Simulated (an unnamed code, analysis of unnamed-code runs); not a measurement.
# Li2MnO3 (C2/m): a line between two Mn sites for an added electron

Question: does an added electron stay on the Mn atom where it is started in Li2MnO3 (C2/m), and if so, how high is the barrier for a hop to another Mn site nearby? Model: a cell of 96 host atoms.

Main program and level: unnamed code; plane-wave PAW DFT, PBEsol+U; relaxation of all atoms of a supercell at fixed charge in a uniform background; PAW set soft_1.

This is a report of a sequence of runs, with most program output left out.

### 1. Set-up

The cell holds 96 atoms: 32 Li, 16 Mn and 48 O. Its edges and angles: a = 11.765 Å, b = 10.274 Å, c = 11.765 Å, α = 127.4°, β = 87.1°, γ = 126.5°. It derives from Li2MnO3 (space group C2/m). Nearest the centre at fractional (0.125, 0.125, 0.250): O67 at 1.27 Å, O87 at 1.27 Å, Mn33 at 1.42 Å, Mn41 at 1.42 Å, O74 at 2.44 Å, O89 at 2.44 Å, O49 at 2.44 Å, O57 at 2.44 Å.

Hubbard terms: Mn d 5.0 eV. They were chosen, not fitted, to curb self-interaction in the shells named, the trial site's among them. The two sites are Mn41 and Mn33. The cell's shortest repeat is 9.9 Å. The host's moments were started ferromagnetic, high spin; both sites carry the same spin direction.

### 2. The cell without the carrier

The neutral cell is relaxed first, from small random displacements, so that bond lengths and moments with the carrier can be set beside those of a relaxed cell without it.

The input, neutral.relax/input.yaml:

```yaml
crystal:
  lattice:
    - [-6.59624373, 8.52410623, 4.71522419]
    - [3.26296285, -8.52410623, 4.71677358]
    - [6.59624373, 8.52410623, -4.71522419]
  atoms:
    - { symbol: Li, position: [0.0, 0.25, 0.25] }
    - { symbol: Li, position: [0.0, 0.75, 0.75] }
    - { symbol: Li, position: [0.25, 0.0, 0.25] }
    - { symbol: Li, position: [0.25, 0.5, 0.75] }
[... 4 atom lines left out ...]
    - { symbol: Li, position: [0.0, 0.0, 0.5] }
    - { symbol: Li, position: [0.0, 0.5, 0.0] }
    - { symbol: Li, position: [0.25, 0.25, 0.0] }
    - { symbol: Li, position: [0.25, 0.75, 0.5] }
[... 1 atom line left out ...]
    - { symbol: Li, position: [0.5, 0.5, 0.5] }
[... 1 atom line left out ...]
    - { symbol: Li, position: [0.75, 0.75, 0.0] }
[... 1 atom line left out ...]
    - { symbol: Li, position: [0.080618, 0.75, 0.330618] }
[... 1 atom line left out ...]
    - { symbol: Li, position: [0.330618, 0.5, 0.330618] }
[... 2 atom lines left out ...]
    - { symbol: Li, position: [0.830618, 0.0, 0.330618] }
    - { symbol: Li, position: [0.830618, 0.5, 0.830618] }
[... 1 atom line left out ...]
    - { symbol: Li, position: [0.169382, 0.5, 0.169382] }
    - { symbol: Li, position: [0.419382, 0.25, 0.169382] }
    - { symbol: Li, position: [0.419382, 0.75, 0.669382] }
[... 3 atom lines left out ...]
    - { symbol: Li, position: [0.919382, 0.75, 0.169382] }
    - { symbol: Mn, position: [0.08355, 0.0, 0.08355], spin: 3.0 }
    - { symbol: Mn, position: [0.08355, 0.5, 0.58355], spin: 3.0 }
    - { symbol: Mn, position: [0.33355, 0.25, 0.58355], spin: 3.0 }
[... 5 atom lines left out ...]
    - { symbol: Mn, position: [0.16645, 0.25, 0.41645], spin: 3.0 }
    - { symbol: Mn, position: [0.16645, 0.75, 0.91645], spin: 3.0 }
[... 4 atom lines left out ...]
    - { symbol: Mn, position: [0.91645, 0.0, 0.91645], spin: 3.0 }
[... 1 atom line left out ...]
    - { symbol: O, position: [0.113951, 0.223895, 0.109944] }
[... 1 atom line left out ...]
    - { symbol: O, position: [0.363951, 0.473895, 0.609944] }
    - { symbol: O, position: [0.363951, 0.973895, 0.109944] }
[... 4 atom lines left out ...]
    - { symbol: O, position: [0.136049, 0.026105, 0.390056] }
[... 4 atom lines left out ...]
    - { symbol: O, position: [0.636049, 0.526105, 0.390056] }
    - { symbol: O, position: [0.886049, 0.276105, 0.390056] }
    - { symbol: O, position: [0.886049, 0.776105, 0.890056] }
    - { symbol: O, position: [0.023176, 0.489273, 0.287788] }
[... 1 atom line left out ...]
    - { symbol: O, position: [0.273176, 0.239273, 0.287788] }
[... 4 atom lines left out ...]
    - { symbol: O, position: [0.773176, 0.739273, 0.287788] }
    - { symbol: O, position: [0.048515, 0.260727, 0.533903] }
    - { symbol: O, position: [0.048515, 0.760727, 0.033903] }
[... 3 atom lines left out ...]
    - { symbol: O, position: [0.548515, 0.760727, 0.533903] }
    - { symbol: O, position: [0.798515, 0.010727, 0.033903] }
[... 2 atom lines left out ...]
    - { symbol: O, position: [0.226824, 0.760727, 0.212212] }
[... 1 atom line left out ...]
    - { symbol: O, position: [0.476824, 0.510727, 0.212212] }
[... 2 atom lines left out ...]
    - { symbol: O, position: [0.976824, 0.010727, 0.212212] }
[... 1 atom line left out ...]
    - { symbol: O, position: [0.201485, 0.489273, 0.466097] }
    - { symbol: O, position: [0.201485, 0.989273, 0.966097] }
    - { symbol: O, position: [0.451485, 0.239273, 0.466097] }
[... 1 atom line left out ...]
    - { symbol: O, position: [0.701485, 0.489273, 0.966097] }
[... 2 atom lines left out ...]
    - { symbol: O, position: [0.951485, 0.739273, 0.466097] }
basis:
  ecutwfc: 420
  xc_grid: 2
hamiltonian:
  xc: pbesol
  hubbard:
    sites: [{ species: Mn, l: d, u_eff: 5.0 }]
    projectors: ortho-atomic
  pseudopotentials: { kind: paw, paw: { folder: soft_1 }, xc_functional: pbe }
kpoints:
  mp_grid: { grid: [1, 1, 1] }
magnetization:
  spin_polarized: true
  initial_magnetization: 48
  spin_locking: { lock_magnetization: hard }
scf:
  occupations: { method: fermi_dirac, width: 0.01 }
  max_iter: 120
  lower_state_search: "off"
output:
  forces: true
relax:
  f_tol: 0.02
  max_steps: 70
  random_displacement: { amplitude: 0.04, seed: 3964 }
checkpoint:
  write: "../neutral.relax.run"
  compress: false
  write_wavefunctions: true
  write_every: 100000
```

Command:

```
> dft run input.yaml --threads 8 --pin off --max-ram 18841MiB --backend cpu --events-out ev --progress --plain --runs-dir out
```

It took 47 s on 8 threads of Arm Neoverse V2, shared host; peak memory 2.5 GiB.

The largest displacement from an ideal site is 0.007 Å.

### 3. The electron on the first site

The nearest neighbour or neighbours of the site start displaced and the site's starting moment is changed by the carrier's spin, since a carrier doesn't trap itself in the undistorted lattice.

The input, A.relax/input.yaml:

```yaml
crystal:
  lattice:
    - [-6.59624373, 8.52410623, 4.71522419]
    - [3.26296285, -8.52410623, 4.71677358]
    - [6.59624373, 8.52410623, -4.71522419]
  atoms:
    - { symbol: Li, position: [-6.0e-05, 0.249697, 0.249872] }
    - { symbol: Li, position: [-8.4e-05, 0.74973, 0.749878] }
    - { symbol: Li, position: [0.249902, -0.000308, 0.249853] }
    - { symbol: Li, position: [0.249923, 0.499699, 0.749851] }
[... 4 atom lines left out ...]
    - { symbol: Li, position: [-3.0e-05, -0.00027, 0.499887] }
    - { symbol: Li, position: [-3.1e-05, 0.499826, -9.9e-05] }
    - { symbol: Li, position: [0.24996, 0.249746, -0.000109] }
    - { symbol: Li, position: [0.249949, 0.749855, 0.499957] }
[... 1 atom line left out ...]
    - { symbol: Li, position: [0.499917, 0.499787, 0.499857] }
[... 1 atom line left out ...]
    - { symbol: Li, position: [0.749902, 0.749612, -0.000195] }
[... 1 atom line left out ...]
    - { symbol: Li, position: [0.080515, 0.7497, 0.33044] }
[... 1 atom line left out ...]
    - { symbol: Li, position: [0.330486, 0.499785, 0.33048] }
[... 2 atom lines left out ...]
    - { symbol: Li, position: [0.830524, -0.000316, 0.330401] }
    - { symbol: Li, position: [0.830511, 0.499714, 0.830444] }
[... 1 atom line left out ...]
    - { symbol: Li, position: [0.169324, 0.49976, 0.169342] }
    - { symbol: Li, position: [0.419323, 0.249739, 0.169304] }
    - { symbol: Li, position: [0.419325, 0.749741, 0.669322] }
[... 3 atom lines left out ...]
    - { symbol: Li, position: [0.919347, 0.749725, 0.169264] }
    - { symbol: Mn, position: [0.083427, -0.000299, 0.083358], spin: 3.0 }
    - { symbol: Mn, position: [0.083408, 0.499669, 0.583339], spin: 3.0 }
    - { symbol: Mn, position: [0.333454, 0.249739, 0.583371], spin: 3.0 }
[... 5 atom lines left out ...]
    - { symbol: Mn, position: [0.166431, 0.249718, 0.416348], spin: 4.0 }
    - { symbol: Mn, position: [0.166426, 0.74971, 0.916341], spin: 3.0 }
[... 4 atom lines left out ...]
    - { symbol: Mn, position: [0.916432, -0.000268, 0.91636], spin: 3.0 }
[... 1 atom line left out ...]
    - { symbol: O, position: [0.114193, 0.224444, 0.110318] }
[... 1 atom line left out ...]
    - { symbol: O, position: [0.376521, 0.488417, 0.622399] }
    - { symbol: O, position: [0.364184, 0.974441, 0.110319] }
[... 4 atom lines left out ...]
    - { symbol: O, position: [0.133788, 0.011015, 0.387748] }
[... 4 atom lines left out ...]
    - { symbol: O, position: [0.635659, 0.524981, 0.389396] }
    - { symbol: O, position: [0.885633, 0.274934, 0.389359] }
    - { symbol: O, position: [0.885652, 0.774974, 0.889379] }
    - { symbol: O, position: [0.023864, 0.489475, 0.287914] }
[... 1 atom line left out ...]
    - { symbol: O, position: [0.280614, 0.238858, 0.279805] }
[... 4 atom lines left out ...]
    - { symbol: O, position: [0.773883, 0.739504, 0.287902] }
    - { symbol: O, position: [0.040726, 0.260543, 0.541393] }
    - { symbol: O, position: [0.048187, 0.759918, 0.034024] }
[... 3 atom lines left out ...]
    - { symbol: O, position: [0.548212, 0.759947, 0.534027] }
    - { symbol: O, position: [0.798208, 0.009925, 0.034004] }
[... 2 atom lines left out ...]
    - { symbol: O, position: [0.225992, 0.759941, 0.211823] }
[... 1 atom line left out ...]
    - { symbol: O, position: [0.475996, 0.509957, 0.211826] }
[... 2 atom lines left out ...]
    - { symbol: O, position: [0.964011, -0.005164, 0.198944] }
[... 1 atom line left out ...]
    - { symbol: O, position: [0.203887, 0.50457, 0.468795] }
    - { symbol: O, position: [0.201641, 0.989467, 0.965673] }
    - { symbol: O, position: [0.451675, 0.239508, 0.465693] }
[... 1 atom line left out ...]
    - { symbol: O, position: [0.701647, 0.489469, 0.965694] }
[... 2 atom lines left out ...]
    - { symbol: O, position: [0.951665, 0.739484, 0.465692] }
total_charge: -1
basis:
  ecutwfc: 420
  xc_grid: 2
hamiltonian:
  xc: pbesol
  hubbard:
    sites: [{ species: Mn, l: d, u_eff: 5.0 }]
    projectors: ortho-atomic
  pseudopotentials: { kind: paw, paw: { folder: soft_1 }, xc_functional: pbe }
kpoints:
  mp_grid: { grid: [1, 1, 1] }
magnetization:
  spin_polarized: true
  initial_magnetization: 49
  spin_locking: { lock_magnetization: hard }
scf:
  occupations: { method: fermi_dirac, width: 0.01 }
  max_iter: 120
  lower_state_search: "off"
output:
  forces: true
relax:
  f_tol: 0.015
  max_steps: 70
  escape_saddle: false
checkpoint:
  write: "../A.relax.run"
  compress: false
  write_wavefunctions: true
  write_every: 100000
```

The job ended after 61 s (8 threads; peak memory 2.5 GiB).

Step by step:

| step | energy less that of the first step (eV) | largest force component (eV/Å) |
| --- | --- | --- |
| 1 | 0.0000 | 1.2000 |
| 2 | -0.2057 | 0.7072 |
| 3 | -0.2869 | 0.1738 |
| 4 | -0.2924 | 0.0344 |
| 5 | -0.2936 | 0.0119 |

The atoms that moved most (Å):

```csv
atom,dx,dy,dz,length
O67,0.091,-0.017,-0.081,0.123
O73,-0.090,-0.017,0.081,0.122
Li31,-0.036,-0.010,0.032,0.049
Li27,0.035,-0.010,-0.032,0.049
O69,0.009,0.046,0.000,0.047
O75,-0.009,0.046,0.000,0.047
O64,-0.035,-0.029,0.003,0.045
O50,0.034,-0.028,-0.003,0.045
```

The moves above count from the input, in which the site's nearest neighbours were already displaced; the distances below compare with the cell without the carrier.

Distances from Mn41 without and with the electron:

| atom | without (Å) | with (Å) |
| --- | --- | --- |
| O89 | 1.91 | 2.03 |
| O87 | 1.91 | 2.04 |
| O67 | 1.91 | 1.91 |
| O73 | 1.91 | 1.91 |
| O51 | 1.92 | 2.06 |
| O57 | 1.92 | 2.06 |

The largest changes of the moments are 0.55 μB on Mn41, 0.06 μB on O87 and 0.06 μB on O89. The largest part sits on the chosen site.

### 4. The electron on the second site

The same start is made on the second site, to get the end of the hop.

The input, B.relax/input.yaml:

```yaml
crystal:
  lattice:
    - [-6.59624373, 8.52410623, 4.71522419]
    - [3.26296285, -8.52410623, 4.71677358]
    - [6.59624373, 8.52410623, -4.71522419]
  atoms:
    - { symbol: Li, position: [-6.0e-05, 0.249697, 0.249872] }
    - { symbol: Li, position: [-8.4e-05, 0.74973, 0.749878] }
[... 30 atom lines left out ...]
    - { symbol: Mn, position: [0.083427, -0.000299, 0.083358], spin: 4.0 }
[... 7 atom lines left out ...]
    - { symbol: Mn, position: [0.166431, 0.249718, 0.416348], spin: 3.0 }
[... 15 atom lines left out ...]
    - { symbol: O, position: [0.13567, 0.024981, 0.389392] }
[... 9 atom lines left out ...]
    - { symbol: O, position: [0.285832, 0.254576, 0.300746] }
[... 19 atom lines left out ...]
    - { symbol: O, position: [0.969335, 0.010594, 0.21982] }
[... 1 atom line left out ...]
    - { symbol: O, position: [0.201653, 0.489488, 0.465684] }
[... 6 atom lines left out ...]
    - { symbol: O, position: [0.951665, 0.739484, 0.465692] }
total_charge: -1
basis:
  ecutwfc: 420
  xc_grid: 2
hamiltonian:
  xc: pbesol
  hubbard:
    sites: [{ species: Mn, l: d, u_eff: 5.0 }]
    projectors: ortho-atomic
  pseudopotentials: { kind: paw, paw: { folder: soft_1 }, xc_functional: pbe }
kpoints:
  mp_grid: { grid: [1, 1, 1] }
magnetization:
  spin_polarized: true
  initial_magnetization: 49
  spin_locking: { lock_magnetization: hard }
scf:
  occupations: { method: fermi_dirac, width: 0.01 }
  max_iter: 120
  lower_state_search: "off"
output:
  forces: true
relax:
  f_tol: 0.015
  max_steps: 70
  escape_saddle: false
checkpoint:
  write: "../B.relax.run"
  compress: false
  write_wavefunctions: true
  write_every: 100000
```

The job ended after 60 s (8 threads; peak memory 2.5 GiB; 7.5 min of CPU time).

Distances from Mn33 without and with the electron:

```
atom  without (Å)  with (Å)
 O67         1.91      2.03
 O74         1.91      2.04
 O87         1.91      1.91
 O90         1.91      1.91
 O64         1.92      2.06
 O49         1.92      2.06
```

The largest changes of the moments are 0.55 μB on Mn33, 0.06 μB on O74 and 0.06 μB on O67. The largest part sits on the chosen site.

[end of part 1 of 2]

[Logs are printed without paths, hosts, clocks, repeated set-up lines and the standing remarks that a program may print on its own settings, such as how far it seeks lower states.]

[Hosts, paths, dates, database ids (printed as entryN), source tags and the programs' standing remarks are cut or masked in the printed files.]
